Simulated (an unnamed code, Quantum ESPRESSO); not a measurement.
# Ballistic transmission: Ir chain with a S atom on top of one atom, part 2 of 4

Aim: the zero-bias transmission with pwcond for this junction: Ir chain with a S atom on top of one atom.

Quantum ESPRESSO 7.5; plane-wave DFT, PBE, GBRV ultrasoft pseudopotentials; cross-check by the unnamed code with PAW datasets.

So far. Step 2 (Self-consistent run): The run needed 30 iterations to bring the estimated error under 1e-07 Ry; the largest force on any atom, held or free, is 2.59 eV/Å.

## Step 3: The open system

Level of this step: transmission by pwcond, lead and junction from one cell; plane-wave DFT, PBE, GBRV ultrasoft pseudopotentials (Quantum ESPRESSO).

prefixt takes both regions from one run: the lead from 0 to bdl, the scattering region from bdl to bds (units of alat). ikind = 1 puts the same lead on both sides. The program's T_tot counts both spins in a run without spin; the tables below give T per spin.

cond.in

```
&inputcond
  outdir = './out'
  prefixt = 'scf'
  tran_file = 'cond.dat'
  bdl = 0.6133333333
  bds = 4.6000000000
  ikind = 1
  ewind = 4.0
  epsproj = 1e-05
  nz1 = 7
  energy0 = 2.0
  denergy = -0.1
/
1
  0.00000000 0.00000000 1.00000000
41
```

Command:

```sh
$ OMP_NUM_THREADS=1 mpirun -n 4 pwcond.x -in cond.in > cond.out
```

What it wrote:

```text
[banner, memory and clock lines left out]
Program PWCOND v.7.5 starts

          URL

     ./out/scf.save/

     IMPORTANT: XC functional enforced from input :
     Exchange-correlation= PBE
                           (   1   4   3   4   0   0   0)
     Any further DFT definition will be discarded
     Please, verify this is what you really want

     negative rho (up, down):  4.847E+00 0.000E+00
     Reading collected, re-writing distributed wavefunctions

===== INPUT FILE containing all the regions =====

     GEOMETRY:

     lattice parameter (alat)  =      14.1729  a.u.
     the volume                =   13095.9866 (a.u.)^3
     the cross section         =     200.8724 (a.u.)^2
     l of the unit cell        =       4.6000 (alat)
     number of atoms/cell      =           16
     number of atomic types    =            2

     crystal axes: (cart. coord. in units of alat)
               a(1) = (  1.0000  0.0000  0.0000 )
               a(2) = (  0.0000  1.0000  0.0000 )
               a(3) = (  0.0000  0.0000  4.6000 )

   Cartesian axes

     site n.     atom                  positions (alat units)
          1        Ir     tau(  1)=(  0.5000  0.5000  4.6000  )
          2        Ir     tau(  2)=(  0.5000  0.5000  0.3067  )
          3        Ir     tau(  3)=(  0.5000  0.5000  0.6133  )
          4        Ir     tau(  4)=(  0.5000  0.5000  0.9200  )
          5        Ir     tau(  5)=(  0.5000  0.5000  1.2267  )
          6        Ir     tau(  6)=(  0.5000  0.5000  1.5333  )
          7        Ir     tau(  7)=(  0.5000  0.5000  1.8400  )
          8        Ir     tau(  8)=(  0.5000  0.5000  2.1467  )
          9        S      tau(  9)=(  0.7688  0.5000  2.1467  )
         10        Ir     tau( 10)=(  0.5000  0.5000  2.4533  )
         11        Ir     tau( 11)=(  0.5000  0.5000  2.7600  )
         12        Ir     tau( 12)=(  0.5000  0.5000  3.0667  )
         13        Ir     tau( 13)=(  0.5000  0.5000  3.3733  )
         14        Ir     tau( 14)=(  0.5000  0.5000  3.6800  )
         15        Ir     tau( 15)=(  0.5000  0.5000  3.9867  )
         16        Ir     tau( 16)=(  0.5000  0.5000  4.2933  )

     nr1s                      =           54
     nr2s                      =           54
     nr3s                      =          243
     nr1sx                     =           54
     nr2sx                     =           54
     nr3sx                     =          243
     nr1                       =           60
     nr2                       =           60
     nr3                       =          288
     nr1x                      =           60
     nr2x                      =           60
     nr3x                      =          288

 _______________________________
  Radii of nonlocal spheres:

     type       ibeta     ang. mom.          radius (alat units)
       Ir         1         0                    0.1805
       Ir         2         0                    0.1805
       Ir         3         1                    0.1805
       Ir         4         1                    0.1805
       Ir         5         1                    0.1805
       Ir         6         2                    0.1805
       Ir         7         2                    0.1805
       S          1         0                    0.1064
       S          2         0                    0.1064
       S          3         1                    0.1064
       S          4         1                    0.1064
       S          5         2                    0.1064
       S          6         2                    0.1064
----- General information -----

--- T calc. with identical leads (ikind=1) ---

     nrx                       =           54
     nry                       =           54
     nz1                       =            7

     energy0               =         2.0E+00
     denergy               =        -1.0E-01
     nenergy               =         41
     ecut2d                =         3.4E+01
     ewind                 =         4.0E+00
     epsproj               =         1.0E-05

     number of k_|| points=    1
                       cryst. coord.
        k(    1) = (   0.0000000   0.0000000), wk =   1.0000000
----- Information about left/right lead -----

     nocros                   =           21
     noins                    =           21
     norb                     =           63
     norbf                    =          312
     nrz                      =           32

      iorb      type   ibeta   ang. mom.   m       position (alat)
        1        1       1        0        1   taunew(   1)=(  0.5000  0.5000  0.0000)
        2        1       2        0        1   taunew(   2)=(  0.5000  0.5000  0.0000)
        3        1       3        1        1   taunew(   3)=(  0.5000  0.5000  0.0000)
        4        1       3        1        2   taunew(   4)=(  0.5000  0.5000  0.0000)
        5        1       3        1        3   taunew(   5)=(  0.5000  0.5000  0.0000)
        6        1       4        1        1   taunew(   6)=(  0.5000  0.5000  0.0000)
        7        1       4        1        2   taunew(   7)=(  0.5000  0.5000  0.0000)
        8        1       4        1        3   taunew(   8)=(  0.5000  0.5000  0.0000)
        9        1       5        1        1   taunew(   9)=(  0.5000  0.5000  0.0000)
       10        1       5        1        2   taunew(  10)=(  0.5000  0.5000  0.0000)
       11        1       5        1        3   taunew(  11)=(  0.5000  0.5000  0.0000)
       12        1       6        2        1   taunew(  12)=(  0.5000  0.5000  0.0000)
       13        1       6        2        2   taunew(  13)=(  0.5000  0.5000  0.0000)
       14        1       6        2        3   taunew(  14)=(  0.5000  0.5000  0.0000)
       15        1       6        2        4   taunew(  15)=(  0.5000  0.5000  0.0000)
       16        1       6        2        5   taunew(  16)=(  0.5000  0.5000  0.0000)
       17        1       7        2        1   taunew(  17)=(  0.5000  0.5000  0.0000)
       18        1       7        2        2   taunew(  18)=(  0.5000  0.5000  0.0000)
       19        1       7        2        3   taunew(  19)=(  0.5000  0.5000  0.0000)
       20        1       7        2        4   taunew(  20)=(  0.5000  0.5000  0.0000)
       21        1       7        2        5   taunew(  21)=(  0.5000  0.5000  0.0000)
       22        1       1        0        1   taunew(  22)=(  0.5000  0.5000  0.3067)
       23        1       2        0        1   taunew(  23)=(  0.5000  0.5000  0.3067)
       24        1       3        1        1   taunew(  24)=(  0.5000  0.5000  0.3067)
       25        1       3        1        2   taunew(  25)=(  0.5000  0.5000  0.3067)
[...]
---  ie =          2  ik =          1
 Nchannels of the left tip =            3
 Right moving states:
   k1(2pi/a)   k2(2pi/a)   E-Ef (eV)
  -0.0528392   0.0000020   1.9000000
  -0.0536157   0.0000026   1.9000000
  -0.2905328  -0.0000046   1.9000000
 Left moving states:
   k1(2pi/a)   k2(2pi/a)   E-Ef (eV)
   0.0528392   0.0000020   1.9000000
   0.0536157   0.0000026   1.9000000
   0.2905328  -0.0000046   1.9000000

 to transmit
 Band j to band i transmissions and reflections:
    j         i     |T_ij|^2    |R_ij|^2

    1 -->     1     0.90018     0.09982
    1 -->     2     0.00000     0.00000
    1 -->     3     0.00000     0.00000
   Total T_j, R_j =    0.90018  0.09982

    2 -->     1     0.00000     0.00000
    2 -->     2     0.86220     0.00370
    2 -->     3     0.08380     0.05030
   Total T_j, R_j =    0.94600  0.05400

    3 -->     1     0.00000     0.00000
    3 -->     2     0.08235     0.05030
    3 -->     3     0.72908     0.13827
   Total T_j, R_j =    0.81143  0.18857

E-Ef(ev), T(x2 spins) =    1.9000000   5.3152141
---  E-Ef =    1.8000000  k =    0.0000000   0.0000000
---  ie =          3  ik =          1
 Nchannels of the left tip =            3
 Right moving states:
   k1(2pi/a)   k2(2pi/a)   E-Ef (eV)
  -0.0696924   0.0000020   1.8000000
  -0.0703481   0.0000026   1.8000000
  -0.2961582  -0.0000048   1.8000000
 Left moving states:
   k1(2pi/a)   k2(2pi/a)   E-Ef (eV)
   0.0696924   0.0000020   1.8000000
   0.0703481   0.0000026   1.8000000
   0.2961582  -0.0000048   1.8000000

 to transmit
 Band j to band i transmissions and reflections:
    j         i     |T_ij|^2    |R_ij|^2

    1 -->     1     0.92056     0.07944
    1 -->     2     0.00000     0.00000
    1 -->     3     0.00000     0.00000
   Total T_j, R_j =    0.92056  0.07944

    2 -->     1     0.00000     0.00000
    2 -->     2     0.86491     0.01294
    2 -->     3     0.08274     0.03941
   Total T_j, R_j =    0.94765  0.05235

    3 -->     1     0.00000     0.00000
    3 -->     2     0.08186     0.03941
    3 -->     3     0.73835     0.14037
   Total T_j, R_j =    0.82021  0.17979

E-Ef(ev), T(x2 spins) =    1.8000000   5.3768380
[... further energies and points left out ...]
---  E-Ef =   -1.8000000  k =    0.0000000   0.0000000
---  ie =         39  ik =          1
 Nchannels of the left tip =            4
 Right moving states:
   k1(2pi/a)   k2(2pi/a)   E-Ef (eV)
   0.1745010  -0.0000090  -1.8000000
  -0.4695217  -0.0000024  -1.8000000
  -0.4737979   0.0000016  -1.8000000
  -0.4743113   0.0000021  -1.8000000
 Left moving states:
   k1(2pi/a)   k2(2pi/a)   E-Ef (eV)
  -0.1745010  -0.0000090  -1.8000000
   0.4695217  -0.0000024  -1.8000000
   0.4737979   0.0000016  -1.8000000
   0.4743113   0.0000021  -1.8000000

 to transmit
 Band j to band i transmissions and reflections:
    j         i     |T_ij|^2    |R_ij|^2

    1 -->     1     0.23257     0.27354
    1 -->     2     0.01959     0.02809
    1 -->     3     0.00000     0.00000
    1 -->     4     0.21511     0.23110
   Total T_j, R_j =    0.46727  0.53273

    2 -->     1     0.01992     0.02809
    2 -->     2     0.88977     0.01412
    2 -->     3     0.00000     0.00000
    2 -->     4     0.02277     0.02533
   Total T_j, R_j =    0.93246  0.06754

    3 -->     1     0.00000     0.00000
    3 -->     2     0.00000     0.00000
    3 -->     3     0.97471     0.02529
    3 -->     4     0.00000     0.00000
   Total T_j, R_j =    0.97471  0.02529

    4 -->     1     0.21727     0.23110
    4 -->     2     0.02471     0.02533
    4 -->     3     0.00000     0.00000
    4 -->     4     0.28704     0.21454
   Total T_j, R_j =    0.52902  0.47098

E-Ef(ev), T(x2 spins) =   -1.8000000   5.8069256
---  E-Ef =   -1.9000000  k =    0.0000000   0.0000000
---  ie =         40  ik =          1
 Nchannels of the left tip =            4
 Right moving states:
   k1(2pi/a)   k2(2pi/a)   E-Ef (eV)
   0.1099510  -0.0000089  -1.9000000
  -0.4757526  -0.0000026  -1.9000000
  -0.4856690   0.0000016  -1.9000000
  -0.4861861   0.0000021  -1.9000000
 Left moving states:
   k1(2pi/a)   k2(2pi/a)   E-Ef (eV)
  -0.1099511  -0.0000089  -1.9000000
   0.4757526  -0.0000026  -1.9000000
   0.4856690   0.0000016  -1.9000000
   0.4861861   0.0000021  -1.9000000

 to transmit
 Band j to band i transmissions and reflections:
    j         i     |T_ij|^2    |R_ij|^2

    1 -->     1     0.33151     0.21862
    1 -->     2     0.02336     0.02215
    1 -->     3     0.00000     0.00000
    1 -->     4     0.20147     0.20289
   Total T_j, R_j =    0.55634  0.44366

    2 -->     1     0.02139     0.02215
    2 -->     2     0.86487     0.01382
    2 -->     3     0.00000     0.00000
    2 -->     4     0.03819     0.03957
   Total T_j, R_j =    0.92445  0.07555

    3 -->     1     0.00000     0.00000
    3 -->     2     0.00000     0.00000
    3 -->     3     0.97459     0.02541
    3 -->     4     0.00000     0.00000
   Total T_j, R_j =    0.97459  0.02541

    4 -->     1     0.21228     0.20289
    4 -->     2     0.04038     0.03957
    4 -->     3     0.00000     0.00000
    4 -->     4     0.20268     0.30220
   Total T_j, R_j =    0.45534  0.54466

E-Ef(ev), T(x2 spins) =   -1.9000000   5.8214457
---  E-Ef =   -2.0000000  k =    0.0000000   0.0000000
---  ie =         41  ik =          1
 Nchannels of the left tip =            3
 Right moving states:
   k1(2pi/a)   k2(2pi/a)   E-Ef (eV)
  -0.4819503  -0.0000027  -2.0000000
  -0.4977332   0.0000016  -2.0000000
  -0.4983049   0.0000021  -2.0000000
 Left moving states:
   k1(2pi/a)   k2(2pi/a)   E-Ef (eV)
   0.4819503  -0.0000027  -2.0000000
   0.4977332   0.0000016  -2.0000000
   0.4983049   0.0000021  -2.0000000

 to transmit
 Band j to band i transmissions and reflections:
    j         i     |T_ij|^2    |R_ij|^2

    1 -->     1     0.81211     0.01504
    1 -->     2     0.00000     0.00000
    1 -->     3     0.06578     0.10707
   Total T_j, R_j =    0.87789  0.12212

    2 -->     1     0.00000     0.00000
    2 -->     2     0.99435     0.00565
    2 -->     3     0.00000     0.00000
   Total T_j, R_j =    0.99435  0.00565

    3 -->     1     0.10538     0.10707
    3 -->     2     0.00000     0.00000
    3 -->     3     0.01229     0.77525
   Total T_j, R_j =    0.11767  0.88232

E-Ef(ev), T(x2 spins) =   -2.0000000   3.9798287
   T_tot     2.00000      0.49274E+01
   T_tot     1.90000      0.53152E+01
   T_tot     1.80000      0.53768E+01
   T_tot     1.70000      0.53999E+01
   T_tot     1.60000      0.54086E+01
   T_tot     1.50000      0.54036E+01
   T_tot     1.40000      0.53814E+01
   T_tot     1.30000      0.53373E+01
   T_tot     1.20000      0.52639E+01
   T_tot     1.10000      0.51479E+01
   T_tot     1.00000      0.49550E+01
   T_tot     0.90000      0.50351E+01
   T_tot     0.80000      0.51591E+01
   T_tot     0.70000      0.52311E+01
   T_tot     0.60000      0.52753E+01
   T_tot     0.50000      0.53044E+01
   T_tot     0.40000      0.53247E+01
   T_tot     0.30000      0.53238E+01
   T_tot     0.20000      0.52468E+01
   T_tot     0.10000      0.48442E+01
   T_tot    -0.00000      0.74712E+01
   T_tot    -0.10000      0.76577E+01
   T_tot    -0.20000      0.75360E+01
   T_tot    -0.30000      0.75851E+01
   T_tot    -0.40000      0.76496E+01
   T_tot    -0.50000      0.76705E+01
   T_tot    -0.60000      0.77133E+01
   T_tot    -0.70000      0.76898E+01
   T_tot    -0.80000      0.77208E+01
   T_tot    -0.90000      0.76338E+01
   T_tot    -1.00000      0.19715E+01
   T_tot    -1.10000      0.73407E+01
   T_tot    -1.20000      0.70931E+01
   T_tot    -1.30000      0.67890E+01
   T_tot    -1.40000      0.63896E+01
   T_tot    -1.50000      0.58097E+01
   T_tot    -1.60000      0.58171E+01
   T_tot    -1.70000      0.58129E+01
   T_tot    -1.80000      0.58069E+01
   T_tot    -1.90000      0.58214E+01
   T_tot    -2.00000      0.39798E+01

Note: The following floating-point exceptions are signalling: IEEE_UNDERFLOW_FLAG
Note: The following floating-point exceptions are signalling: IEEE_UNDERFLOW_FLAG
Note: The following floating-point exceptions are signalling: IEEE_UNDERFLOW_FLAG
Note: The following floating-point exceptions are signalling: IEEE_UNDERFLOW_FLAG
```

Numbers from this step:

| Quantity | Value |
| --- | --- |
| lead channels at the Fermi level, one spin | 6 |
| transmission at the Fermi level, one spin | 3.736 |
| conductance | 3.736 G₀ |

Per spin. The open channels by energy, zero at the Fermi level:

| energy (eV) | open channels |
| --- | --- |
| -2.00 | 3 |
| -1.90 | 4 |
| -1.70 | 4 |
| -1.60 | 4 |
| -1.40 | 6 |
| -1.30 | 6 |
| -1.20 | 6 |
| -1.00 | 2 |
| -0.90 | 6 |
| -0.80 | 6 |
| -0.60 | 6 |
| -0.50 | 6 |
| -0.30 | 6 |
| -0.20 | 6 |
| -0.10 | 6 |
| 0.00 | 6 |
| 0.10 | 4 |
| 0.20 | 4 |
| 0.30 | 4 |
| 0.50 | 4 |
| 0.60 | 4 |
| 0.80 | 4 |
| 0.90 | 4 |
| 1.00 | 3 |
| 1.20 | 3 |
| 1.30 | 3 |
| 1.40 | 3 |
| 1.60 | 3 |
| 1.70 | 3 |
| 1.90 | 3 |
| 2.00 | 3 |

Per spin. Transmission against energy, zero at the Fermi level:

| energy (eV) | transmission |
| --- | --- |
| -2.00 | 1.99 |
| -1.90 | 2.91 |
| -1.80 | 2.90 |
| -1.70 | 2.91 |
| -1.60 | 2.91 |
| -1.50 | 2.90 |
| -1.40 | 3.19 |
| -1.20 | 3.55 |
| -1.10 | 3.67 |
| -1.00 | 0.986 |
| -0.90 | 3.82 |
| -0.80 | 3.86 |
| -0.70 | 3.84 |
| -0.60 | 3.86 |
| -0.50 | 3.84 |
| -0.40 | 3.82 |
| -0.30 | 3.79 |
| -0.20 | 3.77 |
| -0.10 | 3.83 |
| 0.00 | 3.74 |
| 0.10 | 2.42 |
| 0.20 | 2.62 |
| 0.30 | 2.66 |
| 0.40 | 2.66 |
| 0.50 | 2.65 |
| 0.60 | 2.64 |
| 0.70 | 2.62 |
| 0.80 | 2.58 |
| 0.90 | 2.52 |
| 1.00 | 2.48 |
| 1.10 | 2.57 |
| 1.20 | 2.63 |
| 1.40 | 2.69 |
| 1.50 | 2.70 |
| 1.60 | 2.70 |
| 1.70 | 2.70 |
| 1.80 | 2.69 |
| 1.90 | 2.66 |
| 2.00 | 2.46 |

The run is unpolarised; a magnetic state was not tried, may lie lower and would change T.

At no point does T exceed the number of channels. That doesn't clear the run: at some energies its lead has fewer channels than the second code's.

(Part 2 of 4 ends here.)

[Logs are printed without paths, hosts, clocks, repeated set-up lines and the standing remarks that a program may print on its own settings, such as how far it seeks lower states.]

[Hosts, paths, dates, database ids (printed as entryN), source tags and the programs' standing remarks are cut or masked in the printed files.]

[Maps of the electrostatic potential energy from the unnamed code leave out the sawtooth potential of an applied field or a dipole correction, so their vacuum need not be flat; planar profiles and work functions include it.]
